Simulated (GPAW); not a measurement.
## STM contrast on RhI3 monolayer

What would a tunnelling microscope show on RhI3 monolayer?

Method: GPAW, PAW setups; layer in a repeated cell with vacuum, relaxation of atoms and in-plane cell, in the first sound run; inputs show where later runs differ, in GPAW 26.7.0.

**1. The structure**

The cell holds 8 atoms: 6 I and 2 Rh. Its edges and angles: a = 6.976 Å, b = 6.976 Å, c = 21.181 Å, α = 90.0°, β = 90.0°, γ = 120.0°. Vacuum lies along c.

**2. Relaxation**

Forces are removed first; all later runs use this geometry.

run.py reads:

```python
import json
import numpy as np
from ase import Atoms
from ase.filters import FrechetCellFilter
from ase.optimize import BFGS
from gpaw import GPAW, PW

slab = Atoms(
    ['I', 'I', 'I', 'Rh', 'Rh', 'I', 'I', 'I'],
    positions=[
        [4.46496, 0.00000, 9.00000],
        [-2.23248, 3.86677, 9.00000],
        [1.25577, 2.17506, 9.00000],
        [-0.00000, 4.02788, 10.59064],
        [3.48825, 2.01394, 10.59064],
        [2.51154, 0.00000, 12.18128],
        [-1.25577, 2.17506, 12.18128],
        [2.23248, 3.86677, 12.18128]],
    cell=[[6.9765, 0.0, 0.0], [-3.48825, 6.04183, 0.0], [0.0, 0.0, 21.1813]],
    pbc=[True, True, True])

slab.calc = GPAW(mode=PW(600), xc='PBE', kpts={'size': (6, 6, 1), 'gamma': True},
                 occupations={'name': 'fermi-dirac', 'width': 0.05}, nbands='160%',
                 convergence={'density': 1e-05}, maxiter=200,
                 symmetry={'tolerance': 1e-3}, txt='slab.txt')
result = {}
# The in-plane cell is free; stress needs a cell that repeats along all three vectors
path = []
opt = BFGS(FrechetCellFilter(slab, mask=[1, 1, 0, 0, 0, 1]), maxstep=0.2)
opt.attach(lambda: path.append((slab.get_potential_energy(), slab.positions.tolist(), slab.get_forces().tolist())))
result['relaxed'] = bool(opt.run(fmax=0.02, steps=45))
result['path'] = path
result['cell'] = slab.cell.tolist()
print('in-plane lattice', slab.cell.cellpar().round(4)[[0, 1, 5]])
energy = slab.get_potential_energy()
fermi = slab.calc.get_fermi_level()
v = slab.calc.get_electrostatic_potential().mean((0, 1)) - fermi
n = slab.calc.get_pseudo_density().mean((0, 1))
L = slab.cell[2, 2]
z = np.arange(len(v)) * L / len(v)
low, high = slab.positions[:, 2].min(), slab.positions[:, 2].max()
below, above = np.interp([low - 6.8, high + 6.8], z, v)
slopes = [np.interp(x, z, np.gradient(v, z)) for x in (low - 6.8, high + 6.8)]
eps = np.array([[slab.calc.get_eigenvalues(k, s) for k in range(len(slab.calc.get_ibz_k_points()))]
                for s in range(slab.calc.get_number_of_spins())]) - fermi
top, bottom = eps[eps < 0].max(), eps[eps > 0].min()
dipole = slab.get_dipole_moment()[2]
print(f'energy {energy:.4f} eV, Fermi level {fermi:.4f} eV, dipole {dipole:.5f} e A')
print(f'potential 6.8 A off the faces, from the Fermi level: lower {below:.4f} eV, upper {above:.4f} eV')
print(f'slope of the potential there: lower {slopes[0]:.5f}, upper {slopes[1]:.5f} eV/A')
print(f'nearest levels on the mesh: {top:.4f} and {bottom:.4f} eV')
print('magnetic moment', round(slab.get_magnetic_moment(), 3))
result.update(energy=energy, fermi=fermi, dipole=dipole, below=below, above=above, slopes=slopes, edges=[top, bottom],
              z=z.tolist(), v=v.tolist(), n=n.tolist(), positions=slab.positions.tolist(),
              forces=slab.get_forces(apply_constraint=False).tolist(), moments=slab.get_magnetic_moments().tolist())
json.dump(result, open('result.json', 'w'))
```

On the command line:

```console
OMP_NUM_THREADS=1 OPENBLAS_NUM_THREADS=1 python run.py
```

The log of the run:

```text
Step          Energy          fmax
BFGS:    0      -25.577466        0.521709
BFGS:    1      -25.603237        0.462234
BFGS:    2      -25.688141        0.118991
BFGS:    3      -25.690077        0.093544
BFGS:    4      -25.691158        0.088099
BFGS:    5      -25.697409        0.063049
BFGS:    6      -25.699512        0.038806
BFGS:    7      -25.700124        0.018986
in-plane lattice [  6.9462   6.9462 120.    ]
energy -25.7001 eV, Fermi level -2.0970 eV, dipole -0.00017 e A
potential 6.8 A off the faces, from the Fermi level: lower 4.9765 eV, upper 4.9771 eV
slope of the potential there: lower -0.00018, upper -0.00011 eV/A
nearest levels on the mesh: -0.6182 and 0.6303 eV
magnetic moment 0.0
```

Elapsed: 27 min, on 1 thread of Intel Xeon Platinum 8488C (Sapphire Rapids), shared host; peak memory 1.2 GiB.

This step gave:

- dipole along the normal: -1.69e-4 e·Å
- levels nearest the Fermi level on the mesh: -0.6182, 0.6303 eV from the Fermi level

Electrostatic potential energy of an electron (without an applied field's), less the Fermi level, planar mean against z:

```
z (Å)  electrostatic potential energy of an electron (without an applied field's), less the Fermi level, planar mean (eV)
  0.0                                                                                                                4.98
  0.5                                                                                                                4.98
  1.0                                                                                                                4.98
  1.5                                                                                                                4.98
  2.0                                                                                                                4.98
  2.5                                                                                                                4.98
  3.0                                                                                                                4.98
  3.5                                                                                                                4.98
  4.0                                                                                                                4.98
  4.5                                                                                                                4.98
  5.0                                                                                                                4.98
  5.5                                                                                                                4.97
  6.0                                                                                                                4.97
  6.5                                                                                                                4.94
  7.0                                                                                                                4.84
  7.5                                                                                                                4.41
  8.0                                                                                                                2.57
  8.5                                                                                                               -4.31
  9.0                                                                                                               -15.5
  9.5                                                                                                               -8.78
 10.0                                                                                                               -2.65
 10.5                                                                                                               -5.23
 11.0                                                                                                               -3.27
 11.5                                                                                                               -5.14
 12.0                                                                                                               -15.3
 12.5                                                                                                               -8.80
 13.0                                                                                                               0.963
 13.5                                                                                                                4.02
 14.0                                                                                                                4.75
 14.5                                                                                                                4.92
 15.0                                                                                                                4.96
 15.5                                                                                                                4.97
 16.0                                                                                                                4.98
 16.5                                                                                                                4.98
 17.0                                                                                                                4.98
 17.5                                                                                                                4.98
 18.0                                                                                                                4.98
 18.5                                                                                                                4.98
 19.0                                                                                                                4.98
 19.5                                                                                                                4.98
 20.0                                                                                                                4.98
 20.5                                                                                                                4.98
 21.0                                                                                                                4.98
```

Table of pseudo valence density, planar mean by z:

```csv
z (Å),"pseudo valence density, planar mean (e/Å³)"
5.5,8.3e-5
6.0,3.4e-4
6.5,0.00145
7.0,0.00629
7.5,0.0272
8.0,0.106
8.5,0.261
9.0,0.142
9.5,0.313
10.0,0.349
10.5,0.787
11.0,0.460
11.5,0.336
12.0,0.162
12.5,0.259
13.0,0.161
13.5,0.0455
14.0,0.0107
14.5,0.00245
15.0,5.7e-4
15.5,1.4e-4
16.0,3.4e-5
```

The relaxation lowered the energy of the cell by 0.123 eV (energies extrapolated to zero smearing; the optimiser's log prints free energies). The largest force left on a free atom is 0.0051 eV/Å.

**3. The slab's potential**

The work function is the vacuum plateau of the electrostatic potential less the Fermi level; a dipole layer lets the two faces have plateaus of their own.

This step: GPAW, PAW setups; slab in vacuum (GPAW 26.7.0).

The cell differs from the one that the last finished run ended in (c 21.181 → 21.031 Å).

run.py reads:

```python
import json
import numpy as np
from ase import Atoms
from ase.dft.stm import STM
from gpaw import GPAW, PW

slab = Atoms(
    ['I', 'I', 'I', 'Rh', 'Rh', 'I', 'I', 'I'],
    positions=[
        [4.45957, -0.00000, 9.00000],
        [-2.22979, 3.86211, 9.00000],
        [1.24331, 2.15349, 9.00000],
        [-0.00000, 4.01039, 10.51545],
        [3.47310, 2.00519, 10.51545],
        [2.48663, -0.00000, 12.03089],
        [-1.24331, 2.15349, 12.03089],
        [2.22979, 3.86211, 12.03089]],
    cell=[[6.9462, -0.0, 0.0], [-3.4731, 6.01559, 0.0], [0.0, 0.0, 21.0309]],
    pbc=[True, True, False])

slab.calc = GPAW(mode=PW(400), xc='PBE', kpts={'size': (6, 6, 1), 'gamma': True},
                 occupations={'name': 'fermi-dirac', 'width': 0.05}, nbands='160%',
                 convergence={'density': 1e-05}, maxiter=200,
                 poissonsolver={'dipolelayer': 'xy'},
                 symmetry={'tolerance': 1e-3}, txt='slab.txt')
result = {}
energy = slab.get_potential_energy()
fermi = slab.calc.get_fermi_level()
v = slab.calc.get_electrostatic_potential().mean((0, 1)) - fermi
n = slab.calc.get_pseudo_density().mean((0, 1))
L = slab.cell[2, 2]
z = np.arange(len(v)) * L / len(v)
low, high = slab.positions[:, 2].min(), slab.positions[:, 2].max()
below, above = np.interp([low - 6.8, high + 6.8], z, v)
slopes = [np.interp(x, z, np.gradient(v, z)) for x in (low - 6.8, high + 6.8)]
eps = np.array([[slab.calc.get_eigenvalues(k, s) for k in range(len(slab.calc.get_ibz_k_points()))]
                for s in range(slab.calc.get_number_of_spins())]) - fermi
top, bottom = eps[eps < 0].max(), eps[eps > 0].min()
dipole = slab.get_dipole_moment()[2]
print(f'energy {energy:.4f} eV, Fermi level {fermi:.4f} eV, dipole {dipole:.5f} e A')
print(f'potential 6.8 A off the faces, from the Fermi level: lower {below:.4f} eV, upper {above:.4f} eV')
print(f'slope of the potential there: lower {slopes[0]:.5f}, upper {slopes[1]:.5f} eV/A')
print(f'nearest levels on the mesh: {top:.4f} and {bottom:.4f} eV')
print('magnetic moment', round(slab.get_magnetic_moment(), 3))
result.update(energy=energy, fermi=fermi, dipole=dipole, below=below, above=above, slopes=slopes, edges=[top, bottom],
              z=z.tolist(), v=v.tolist(), n=n.tolist(), positions=slab.positions.tolist(),
              forces=slab.get_forces(apply_constraint=False).tolist(), moments=slab.get_magnetic_moments().tolist())

# Images need the states of the whole zone, up to time reversal
slab.calc = slab.calc.fixed_density(symmetry={'point_group': False}, txt='states.txt', nbands='220%',
                                    convergence={'bands': 'CBM+0.8'})
stm = STM(slab)
result['stm'] = []
for bias in [-0.5, 0.5]:
    height = high + 4.0
    current = stm.get_averaged_current(bias, height)
    x, y, h = stm.scan(bias, current)
    i, f = divmod(height / L * stm.ldos.shape[2], 1)
    I = abs((1 - f) * stm.ldos[:, :, int(i)] + f * stm.ldos[:, :, int(i) + 1])
    print(f'bias {bias} V: mean current at 4.0 A {current:.4e}, corrugation {np.ptp(h):.4f} A')
    result['stm'].append(dict(bias=bias, current=current, h=(h - high).tolist(), I=I.tolist()))
json.dump(result, open('result.json', 'w'))
```

The log of the run:

```text
energy -25.6200 eV, Fermi level -2.0756 eV, dipole 0.00024 e A
potential 6.8 A off the faces, from the Fermi level: lower 4.9754 eV, upper 4.9767 eV
slope of the potential there: lower -0.00003, upper 0.00003 eV/A
nearest levels on the mesh: -0.6184 and 0.6307 eV
magnetic moment 0.0
bias -0.5 V: mean current at 4.0 A 0.0000e+00, corrugation 0.0000 A
bias 0.5 V: mean current at 4.0 A 0.0000e+00, corrugation 0.0000 A
```

Wall time 12 min (1 thread); peak memory 1.1 GiB.

Numbers from this step:

| Item | Value |
| --- | --- |
| dipole along the normal | 2.38e-4 e·Å |
| levels nearest the Fermi level on the mesh | -0.6184, 0.6307 eV from the Fermi level |
| upper work function | 4.977 eV |
| lower work function | 4.975 eV |
| upper ionisation energy | 5.595 eV |

The electrostatic potential energy of an electron (without an applied field's), less the Fermi level, planar mean by z:

z (Å), electrostatic potential energy of an electron (without an applied field's), less the Fermi level, planar mean (eV) and a bar from the least value:
```
      0.0        5.0 ##############################
      0.5        5.0 ##############################
      1.0        5.0 ##############################
      1.5        5.0 ##############################
      2.0        5.0 ##############################
      2.5        5.0 ##############################
      3.0        5.0 ##############################
      3.5        5.0 ##############################
      4.0        5.0 ##############################
      4.5        5.0 ##############################
      5.0        5.0 ##############################
      5.5        5.0 ##############################
      6.0        5.0 ##############################
      6.5        4.9 ##############################
      7.0        4.8 ##############################
      7.5        4.3 #############################
      8.0        2.0 ##########################
      8.5       -6.1 ##############
      9.0      -15.8 
      9.5       -7.1 ############
     10.0       -2.8 ###################
     10.5       -5.4 ###############
     11.0       -2.9 ###################
     11.5       -6.5 #############
     12.0      -15.7 
     12.5       -6.9 #############
     13.0        1.7 #########################
     13.5        4.2 #############################
     14.0        4.8 ##############################
     14.5        4.9 ##############################
     15.0        5.0 ##############################
     15.5        5.0 ##############################
     16.0        5.0 ##############################
     16.5        5.0 ##############################
     17.0        5.0 ##############################
     17.5        5.0 ##############################
     18.0        5.0 ##############################
     18.5        5.0 ##############################
     19.0        5.0 ##############################
     19.5        5.0 ##############################
     20.0        5.0 ##############################
     20.5        5.0 ##############################
```

The pseudo valence density, planar mean oscillates, so the rows of the table below give means over windows of 1 Å about each position, cut where the curve ends. Its maxima inside the range that stand out by 2 % of the span (Å: e/Å³): 8.6: 0.268, 10.5: 0.847, 12.4: 0.268. Its minima: 9.0: 0.137, 12.0: 0.137.

Pseudo valence density, planar mean against z; means over each step:

z (Å), pseudo valence density, planar mean (e/Å³) and a bar:
```
        5      0.000 
        6      0.001 
        7      0.011 #
        8      0.140 #########
        9      0.222 ##############
       10      0.476 #############################
       11      0.490 ##############################
       12      0.224 ##############
       13      0.146 #########
       14      0.012 #
       15      0.001 
       16      0.000
```

The layer is gapped, so the Fermi level lies somewhere inside the gap, set by smearing and numerics, and these work functions are no property of the material; the band edges below the vacuum level are. The potential is flat to 3.1e-5 eV/Å where it is read, so the vacuum is wide enough. At -0.5 and 0.5 V the search found no usable constant-current contour near the set height, since the window lies inside the gap and carries no current, so the printed corrugation is no image; it is left out.

**4. What came out**

* work function, both faces (Fermi level placed in the gap by the smearing): 4.98 eV
* ionisation energy from the upper face (highest filled level on the mesh): 5.60 eV
* electron affinity from the upper face (lowest empty Kohn-Sham level on the mesh): 4.35 eV
* dipole along the normal: 2.4e-4 e Å, near the numerical noise

What this shows: With plane waves and PBE the ionisation energy from the upper face is 5.60 eV and the Kohn-Sham electron affinity 4.35 eV. The levels nearest the Fermi level on the mesh lie 1.25 eV apart, so the slab is gapped there: the smearing puts the Fermi level inside the gap, and from either face the ionisation energy is the work function plus 0.62 eV. Both are Kohn-Sham levels on the mesh, and semilocal gaps are too small, so the affinity tends to come out too large and the ionisation energy too small. With elements this heavy, spin-orbit coupling can move band edges by tenths of an eV. The small printed dipole stands for a step of -1.0 meV from the lower to the upper face, and the probes find 1.3 meV; values this small are near the numerical noise of both. The layer's cell and atoms come from the relaxation; spin-orbit coupling and temperature are left out.

[Logs are printed without paths, hosts, clocks, repeated set-up lines and the standing remarks that a program may print on its own settings, such as how far it seeks lower states.]

[Hosts, paths, dates, database ids (printed as entryN), source tags and the programs' standing remarks are cut or masked in the printed files.]
